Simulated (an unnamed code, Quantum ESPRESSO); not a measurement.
# Gate doping of arsenene, 2 layers, AB stacking, part 3 of 7

Wanted: induced charge and band edges of arsenene, 2 layers, AB stacking beside a charged plate.

Quantum ESPRESSO 7.5; plane-wave DFT, LDA, GBRV ultrasoft pseudopotentials; geometry by the unnamed code with PAW datasets.

So far. Step 3 (Ground state: neutral sheet, no gate): The run needed 15 iterations to bring the estimated error under 1e-07 Ry.

### 6. Band structure: neutral sheet, no gate

A bands run reads the converged density and follows the path given under K_POINTS.

Contents of g0.bands.in:

```
&control
  prefix = 'g0.bands'
  outdir = './out'
  pseudo_dir = './pseudo'
  calculation = 'bands'
  tefield = .true.
  dipfield = .true.
/
&system
  ibrav = 0
  nat = 4
  ntyp = 1
  ecutwfc = 40
  ecutrho = 200
  occupations = 'smearing'
  smearing = 'fd'
  degauss = 0.004
  edir = 3
  emaxpos = 0.194406
  eopreg = 0.01
  eamp = 0.0
  nbnd = 16
/
&electrons
  conv_thr = 1e-07
  mixing_beta = 0.4
  electron_maxstep = 120
  mixing_mode = 'local-TF'
/
ATOMIC_SPECIES
  As  74.9216  as_lda_v1.uspp.F.UPF
CELL_PARAMETERS angstrom
  3.67056892275029 -0.00000000000000 0.00000000000000
  -1.83528446137514 3.17880593344343 0.00000000000000
  0.00000000000000 0.00000000000000 28.10000000000000
ATOMIC_POSITIONS crystal
  As  0.666666666667 0.333333333333 0.412549748815
  As  0.333333333333 0.666666666667 0.460393513725
  As  -0.000000000000 -0.000000000000 0.539606483220
  As  0.666666666667 0.333333333333 0.587450254240
K_POINTS crystal_b
4
  0.0000000000 0.0000000000 0.0000000000 14
  0.5000000000 0.0000000000 0.0000000000 14
  0.3333333333 0.3333333333 0.0000000000 14
  0.0000000000 0.0000000000 0.0000000000 1
```

The run is started by

```
$ cp -r out/g0.save out/g0.bands.save
$ cp out/g0.xml out/g0.bands.xml
$ OMP_NUM_THREADS=1 mpirun -n 8 pw.x -nk 8 -in g0.bands.in > g0.bands.out
```

The log of the run:

```text
[banner, memory and clock lines left out]
Program PWSCF v.7.5 starts

          URL

     Presently no symmetry can be used with electric field

     Atomic positions and unit cell read from directory:
     ./out/g0.bands.save/

     G-vector sticks info

     bravais-lattice index     =            0
     lattice parameter (alat)  =       6.9364  a.u.
     unit-cell volume          =    2212.5868 (a.u.)^3
     number of atoms/cell      =            4
     number of atomic types    =            1
     number of electrons       =        20.00
     number of Kohn-Sham states=           16
     kinetic-energy cutoff     =      40.0000  Ry
     charge density cutoff     =     200.0000  Ry
     Exchange-correlation= SLA  PZ   NOGX NOGC
                           (   1   1   0   0   0   0   0)

     celldm(1)=   6.936370  celldm(2)=   0.000000  celldm(3)=   0.000000
     celldm(4)=   0.000000  celldm(5)=   0.000000  celldm(6)=   0.000000

     crystal axes: (cart. coord. in units of alat)
               a(1) = (   1.000000  -0.000000   0.000000 )
               a(2) = (  -0.500000   0.866025   0.000000 )
               a(3) = (   0.000000   0.000000   7.655489 )

     reciprocal axes: (cart. coord. in units 2 pi/alat)
               b(1) = (  1.000000  0.577350 -0.000000 )
               b(2) = (  0.000000  1.154701 -0.000000 )
               b(3) = ( -0.000000 -0.000000  0.130625 )

     PseudoPot. # 1 for As read from file:
     ./pseudo/as_lda_v1.uspp.F.UPF
     Pseudo is Ultrasoft + core correction, Zval =  5.0
     Generated by new atomic code, or converted to UPF format
     Using radial grid of  875 points,  6 beta functions with:
                l(1) =   0
                l(2) =   0
                l(3) =   1
                l(4) =   1
                l(5) =   2
                l(6) =   2
     Q(r) pseudized with  8 coefficients,  rinner =    1.300   1.300   1.300
                                                       1.300   1.300

     atomic species   valence    mass     pseudopotential
     As                5.00    74.92160     As( 1.00)

     No symmetry found

   Cartesian axes

     site n.     atom                  positions (alat units)
         1        As     tau(   1) = (   0.5000000   0.2886751   3.1582701  )
         2        As     tau(   2) = (  -0.0000000   0.5773503   3.5245375  )
         3        As     tau(   3) = (   0.0000000   0.0000000   4.1309515  )
         4        As     tau(   4) = (   0.5000000   0.2886751   4.4972190  )

     number of k points=    43  Fermi-Dirac smearing, width (Ry)=  0.0040
                       cart. coord. in units 2pi/alat
        k(    1) = (   0.0000000   0.0000000   0.0000000), wk =   0.0465116
        k(    2) = (   0.0357143   0.0206197   0.0000000), wk =   0.0465116
        k(    3) = (   0.0714286   0.0412393   0.0000000), wk =   0.0465116
        k(    4) = (   0.1071429   0.0618590   0.0000000), wk =   0.0465116
        k(    5) = (   0.1428571   0.0824786   0.0000000), wk =   0.0465116
        k(    6) = (   0.1785714   0.1030983   0.0000000), wk =   0.0465116
        k(    7) = (   0.2142857   0.1237179   0.0000000), wk =   0.0465116
        k(    8) = (   0.2500000   0.1443376   0.0000000), wk =   0.0465116
        k(    9) = (   0.2857143   0.1649572   0.0000000), wk =   0.0465116
        k(   10) = (   0.3214286   0.1855769   0.0000000), wk =   0.0465116
        k(   11) = (   0.3571429   0.2061965   0.0000000), wk =   0.0465116
        k(   12) = (   0.3928571   0.2268162   0.0000000), wk =   0.0465116
        k(   13) = (   0.4285714   0.2474358   0.0000000), wk =   0.0465116
        k(   14) = (   0.4642857   0.2680555   0.0000000), wk =   0.0465116
        k(   15) = (   0.5000000   0.2886751   0.0000000), wk =   0.0465116
        k(   16) = (   0.4880952   0.3092948   0.0000000), wk =   0.0465116
        k(   17) = (   0.4761905   0.3299144   0.0000000), wk =   0.0465116
        k(   18) = (   0.4642857   0.3505341   0.0000000), wk =   0.0465116
        k(   19) = (   0.4523810   0.3711537   0.0000000), wk =   0.0465116
        k(   20) = (   0.4404762   0.3917734   0.0000000), wk =   0.0465116
        k(   21) = (   0.4285714   0.4123930   0.0000000), wk =   0.0465116
        k(   22) = (   0.4166667   0.4330127   0.0000000), wk =   0.0465116
        k(   23) = (   0.4047619   0.4536324   0.0000000), wk =   0.0465116
        k(   24) = (   0.3928571   0.4742520   0.0000000), wk =   0.0465116
        k(   25) = (   0.3809524   0.4948717   0.0000000), wk =   0.0465116
        k(   26) = (   0.3690476   0.5154913   0.0000000), wk =   0.0465116
        k(   27) = (   0.3571429   0.5361110   0.0000000), wk =   0.0465116
        k(   28) = (   0.3452381   0.5567306   0.0000000), wk =   0.0465116
        k(   29) = (   0.3333333   0.5773503   0.0000000), wk =   0.0465116
        k(   30) = (   0.3095238   0.5361110   0.0000000), wk =   0.0465116
        k(   31) = (   0.2857143   0.4948717   0.0000000), wk =   0.0465116
        k(   32) = (   0.2619048   0.4536324   0.0000000), wk =   0.0465116
        k(   33) = (   0.2380952   0.4123930   0.0000000), wk =   0.0465116
        k(   34) = (   0.2142857   0.3711537   0.0000000), wk =   0.0465116
        k(   35) = (   0.1904762   0.3299144   0.0000000), wk =   0.0465116
        k(   36) = (   0.1666667   0.2886751   0.0000000), wk =   0.0465116
        k(   37) = (   0.1428571   0.2474358   0.0000000), wk =   0.0465116
        k(   38) = (   0.1190476   0.2061965   0.0000000), wk =   0.0465116
        k(   39) = (   0.0952381   0.1649572   0.0000000), wk =   0.0465116
        k(   40) = (   0.0714286   0.1237179   0.0000000), wk =   0.0465116
        k(   41) = (   0.0476190   0.0824786   0.0000000), wk =   0.0465116
        k(   42) = (   0.0238095   0.0412393   0.0000000), wk =   0.0465116
        k(   43) = (   0.0000000   0.0000000   0.0000000), wk =   0.0465116

     Dense  grid:   105683 G-vectors     FFT dimensions: (  32,  32, 240)

     Smooth grid:    75273 G-vectors     FFT dimensions: (  27,  27, 216)

     The potential is recalculated from file :
     ./out/g0.bands.save/charge-density

     negative rho (up, down):  4.927E-04 0.000E+00

     Adding external electric field

     Computed dipole along edir(3) :
        Dipole               -0.0002 Ry au,         -0.0005 Debye
        Dipole field         -0.0000 Ry au,

        Potential amp.        0.0001 Ry
        Total length         52.5703 bohr

     Starting wfcs are   16 randomized atomic wfcs

     Band Structure Calculation
     Davidson diagonalization with overlap

     ethr =  5.00E-10,  avg # of iterations = 37.0

     End of band structure calculation

[...]
-15.9400 -15.2555 -10.6572  -9.0032  -5.4993  -4.6791  -3.8373  -3.2757
    -3.2669  -2.0735  -0.5057   0.3834   0.7536   1.2133   1.9559   2.0865

          k = 0.2143 0.1237 0.0000 (  9398 PWs)   bands (ev):

   -15.7625 -15.0879 -10.6494  -9.2325  -6.0051  -4.9333  -4.0579  -3.4552
    -3.2962  -2.3982  -0.6431   0.3981   0.8618   1.3045   2.1690   2.3339

          k = 0.2500 0.1443 0.0000 (  9426 PWs)   bands (ev):

   -15.5552 -14.8940 -10.6823  -9.5174  -6.4368  -5.0958  -4.2636  -3.6305
    -3.4498  -2.6013  -0.8562   0.4661   0.9264   1.1730   2.3647   2.5503

          k = 0.2857 0.1650 0.0000 (  9438 PWs)   bands (ev):

   -15.3198 -14.6771 -10.7803  -9.8403  -6.7709  -5.1743  -4.4492  -3.7935
    -3.7364  -2.6817  -1.0617   0.5197   0.9527   0.9557   2.5314   2.6059

          k = 0.3214 0.1856 0.0000 (  9456 PWs)   bands (ev):

   -15.0589 -14.4423 -10.9622 -10.1778  -6.9895  -5.1890  -4.6110  -4.0766
    -3.9385  -2.7298  -1.2110   0.5179   0.7327   0.9517   2.5369   2.6629

          k = 0.3571 0.2062 0.0000 (  9480 PWs)   bands (ev):

   -14.7767 -14.1987 -11.2237 -10.5117  -7.0895  -5.1743  -4.7462  -4.4031
    -4.0614  -2.8055  -1.2773   0.3972   0.5867   0.9351   2.4664   2.7592

          k = 0.3929 0.2268 0.0000 (  9488 PWs)   bands (ev):

   -14.4805 -13.9628 -11.5298 -10.8314  -7.0873  -5.2000  -4.8531  -4.6393
    -4.1594  -2.9178  -1.2620   0.1924   0.5060   0.9126   2.4536   2.8245

          k = 0.4286 0.2474 0.0000 (  9472 PWs)   bands (ev):

   -14.1836 -13.7664 -11.8258 -11.1192  -7.0171  -5.3414  -4.9302  -4.7077
    -4.2306  -3.0411  -1.1927  -0.0077   0.4379   0.8917   2.4984   2.8653

          k = 0.4643 0.2681 0.0000 (  9468 PWs)   bands (ev):

   -13.9132 -13.6652 -12.0457 -11.3353  -6.9292  -5.5112  -4.9768  -4.6849
    -4.2738  -3.1384  -1.1117  -0.1632   0.3906   0.8772   2.5667   2.8872

          k = 0.5000 0.2887 0.0000 (  9446 PWs)   bands (ev):

   -13.7358 -13.7006 -12.1269 -11.4192  -6.8877  -5.5844  -4.9924  -4.6678
    -4.2883  -3.1757  -1.0736  -0.2255   0.3738   0.8721   2.6014   2.8940

          k = 0.4881 0.3093 0.0000 (  9451 PWs)   bands (ev):

   -13.7302 -13.6951 -12.1270 -11.4240  -6.8910  -5.5796  -5.0162  -4.7246
    -4.2707  -3.1614  -1.0205  -0.2363   0.3451   0.9281   2.5884   2.8751

          k = 0.4762 0.3299 0.0000 (  9453 PWs)   bands (ev):

   -13.7133 -13.6787 -12.1275 -11.4387  -6.9013  -5.5654  -5.0809  -4.8701
    -4.2352  -3.1262  -0.8690  -0.2738   0.2997   1.0646   2.5341   2.8392

          k = 0.4643 0.3505 0.0000 (  9457 PWs)   bands (ev):

   -13.6853 -13.6513 -12.1288 -11.4639  -6.9196  -5.5435  -5.1698  -5.0680
    -4.1980  -3.0886  -0.6393  -0.3421   0.2861   1.2462   2.4138   2.8258

          k = 0.4524 0.3712 0.0000 (  9461 PWs)   bands (ev):

   -13.6460 -13.6131 -12.1316 -11.5004  -6.9470  -5.5229  -5.2862  -5.2645
    -4.1619  -3.0701  -0.4275  -0.3552   0.3135   1.4625   2.2367   2.8437

          k = 0.4405 0.3918 0.0000 (  9455 PWs)   bands (ev):

   -13.5958 -13.5641 -12.1369 -11.5495  -6.9839  -5.6034  -5.4087  -5.3495
    -4.1257  -3.0881  -0.5065  -0.0406   0.3702   1.7118   2.0307   2.8841

          k = 0.4286 0.4124 0.0000 (  9459 PWs)   bands (ev):

   -13.5345 -13.5044 -12.1458 -11.6126  -7.0294  -5.8314  -5.4142  -5.3768
    -4.0887  -3.1527  -0.5615   0.2774   0.4435   1.8236   1.9925   2.9416

          k = 0.4167 0.4330 0.0000 (  9473 PWs)   bands (ev):

   -13.4624 -13.4343 -12.1598 -11.6907  -7.0800  -6.0725  -5.4531  -5.3158
    -4.0507  -3.2652  -0.5846   0.5250   0.5560   1.6562   2.2969   3.0140

          k = 0.4048 0.4536 0.0000 (  9463 PWs)   bands (ev):

   -13.3797 -13.3539 -12.1805 -11.7850  -7.1306  -6.3036  -5.4653  -5.2419
    -4.0123  -3.4198  -0.5755   0.6093   0.7089   1.6097   2.6053   3.1000

          k = 0.3929 0.4743 0.0000 (  9467 PWs)   bands (ev):

   -13.2868 -13.2635 -12.2096 -11.8958  -7.1754  -6.5166  -5.4527  -5.1577
    -3.9749  -3.6068  -0.5385   0.6713   0.6929   1.7430   2.8748   3.1983

          k = 0.3810 0.4949 0.0000 (  9473 PWs)   bands (ev):

   -13.1841 -13.1636 -12.2484 -12.0231  -7.2089  -6.7062  -5.4191  -5.0641
    -3.9400  -3.8152  -0.4790   0.5237   0.7727   1.9690   3.0361   3.3049

          k = 0.3690 0.5155 0.0000 (  9475 PWs)   bands (ev):

   -13.0729 -13.0547 -12.2976 -12.1657  -7.2267  -6.8685  -5.3691  -4.9619
    -4.0344  -3.9097  -0.4020   0.3475   0.8452   2.2024   3.0531   3.4116

          k = 0.3571 0.5361 0.0000 (  9469 PWs)   bands (ev):

   -12.9556 -12.9383 -12.3563 -12.3213  -7.2261  -7.0005  -5.3095  -4.8522
    -4.2534  -3.8863  -0.3115   0.1756   0.9058   2.4099   2.9697   3.5053

          k = 0.3452 0.5567 0.0000 (  9461 PWs)   bands (ev):

   -12.8400 -12.8196 -12.4834 -12.4179  -7.2059  -7.1000  -5.2518  -4.7362
    -4.4570  -3.8717  -0.2109   0.0227   0.9482   2.5823   2.8451   3.5697

          k = 0.3333 0.5774 0.0000 (  9483 PWs)   bands (ev):

   -12.7554 -12.7550 -12.5939 -12.4535  -7.1663  -7.1660  -5.2225  -4.6163
    -4.6161  -3.8670  -0.1033  -0.1031   0.9643   2.7184   2.7186   3.5926

          k = 0.3095 0.5361 0.0000 (  9475 PWs)   bands (ev):

   -13.0829 -12.8553 -12.3599 -12.2681  -7.1983  -7.0333  -5.3927  -4.6469
    -4.3862  -3.8748  -0.2557   0.1233   0.8875   2.5452   2.8843   3.5083

          k = 0.2857 0.4949 0.0000 (  9473 PWs)   bands (ev):

   -13.4818 -13.1175 -12.0486 -11.9306  -7.1046  -6.8503  -5.7069  -4.4338
    -4.2805  -3.8004  -0.2656   0.3433   0.6659   2.5188   2.8808   3.3238

          k = 0.2619 0.4536 0.0000 (  9491 PWs)   bands (ev):

   -13.8839 -13.4231 -11.7247 -11.5476  -6.9003  -6.6828  -5.9207  -4.3790
    -4.1594  -3.5535  -0.1440   0.3519   0.5456   2.5938   2.6688   3.1441

          k = 0.2381 0.4124 0.0000 (  9507 PWs)   bands (ev):

   -14.2746 -13.7441 -11.4074 -11.1363  -6.6572  -6.6030  -5.8647  -4.5551
    -3.8724  -3.2394   0.0527   0.0819   0.6673   2.3311   2.7179   2.9484

          k = 0.2143 0.3712 0.0000 (  9493 PWs)   bands (ev):

   -14.6445 -14.0637 -11.1203 -10.7082  -6.7116  -6.2294  -5.5795  -4.7340
    -3.6021  -2.9103  -0.2027   0.3806   0.7098   1.9565   2.7134   2.8619

          k = 0.1905 0.3299 0.0000 (  9475 PWs)   bands (ev):

   -14.9868 -14.3695 -10.8896 -10.2772  -6.6894  -5.7965  -5.2048  -4.8744
    -3.3782  -2.5875  -0.3745   0.6737   0.7200   1.5789   2.4620   2.9836

          k = 0.1667 0.2887 0.0000 (  9451 PWs)   bands (ev):

   -15.2966 -14.6526 -10.7347  -9.8618  -6.5283  -5.3293  -4.9347  -4.7977
    -3.2273  -2.2850  -0.4394   0.5849   1.0607   1.2118   2.2231   3.0006

          k = 0.1429 0.2474 0.0000 (  9461 PWs)   bands (ev):

   -15.5702 -14.9069 -10.6577  -9.4848  -6.2154  -4.9947  -4.7366  -4.3879
    -3.1588  -2.0113  -0.3990   0.4770   0.8494   1.3523   2.0304   2.8201

          k = 0.1190 0.2062 0.0000 (  9419 PWs)   bands (ev):

   -15.8051 -15.1277 -10.6426  -9.1690  -5.7662  -4.8252  -4.2461  -4.0021
    -3.1551  -1.7668  -0.2956   0.3898   0.4986   1.4747   1.9467   2.4290

          k = 0.0952 0.1650 0.0000 (  9405 PWs)   bands (ev):

   -15.9994 -15.3118 -10.6651  -8.9296  -5.2101  -4.5519  -3.7534  -3.6717
    -3.1779  -1.5461  -0.2234   0.1547   0.3813   1.4059   1.8864   1.9295

          k = 0.0714 0.1237 0.0000 (  9389 PWs)   bands (ev):

   -16.1518 -15.4570 -10.7031  -8.7668  -4.5841  -4.1644  -3.4483  -3.3236
    -3.1632  -1.3645  -0.2839  -0.1503   0.4547   1.2834   1.3280   1.7924

          k = 0.0476 0.0825 0.0000 (  9359 PWs)   bands (ev):

   -16.2612 -15.5618 -10.7403  -8.6681  -3.9560  -3.6971  -3.3534  -3.0556
    -3.0040  -1.3495  -0.5269  -0.2645   0.3752   1.0814   1.1541   1.5192

          k = 0.0238 0.0412 0.0000 (  9331 PWs)   bands (ev):

   -16.3271 -15.6250 -10.7663  -8.6171  -3.5872  -3.2257  -3.1186  -2.9351
    -2.8218  -1.5974  -0.9638  -0.0653   0.1981   0.9505   1.1571   1.2763

          k = 0.0000 0.0000 0.0000 (  9317 PWs)   bands (ev):

   -16.3491 -15.6461 -10.7756  -8.6016  -3.5397  -2.9652  -2.9652  -2.7799
    -2.7799  -1.7870  -1.2483   0.1415   0.1415   0.7463   1.2119   1.2119

     XML data file, pseudopotentials, collected wavefunctions

```

Numbers from this step:

```
valence top, on the run's zero       : -1.350 eV
conduction bottom, on the run's zero : -1.277 eV
gap by band count                    : 0.07223 eV
```

Band numbers count within the set of bands kept for display. The electronic bands at the labelled points (eV, zero at the highest filled level of the SCF mesh; v1 is the highest filled band, c1 the lowest empty one):

```csv
point,v4,v3,v2,v1,c1,c2,c3,c4
Γ,-1.60,-1.42,-1.42,-0.42,0.12,1.51,1.51,2.11
halfway,-2.90,-2.27,-2.09,-1.24,0.51,1.83,2.29,2.54
M,-3.63,-3.30,-2.92,-1.81,0.29,1.14,1.74,2.24
halfway,-4.09,-3.95,-2.69,-1.90,0.78,1.89,1.92,3.02
K,-3.86,-3.25,-3.25,-2.50,1.26,1.26,2.33,4.08
halfway,-3.57,-3.43,-1.86,-0.92,0.92,1.95,2.42,2.58
Γ,-1.60,-1.42,-1.42,-0.42,0.12,1.51,1.51,2.11
```

An edge by band count lies at the Fermi level or within reach of the smearing, so that band is partly filled.

Along this path the valence top lies near Γ and the conduction bottom between Γ and M.

[end of part 3 of 7]

[Logs are printed without paths, hosts, clocks, repeated set-up lines and the standing remarks that a program may print on its own settings, such as how far it seeks lower states.]

[Hosts, paths, dates, database ids (printed as entryN), source tags and the programs' standing remarks are cut or masked in the printed files.]

[Maps of the electrostatic potential energy from the unnamed code leave out the sawtooth potential of an applied field or a dipole correction, so their vacuum need not be flat; planar profiles and work functions include it.]
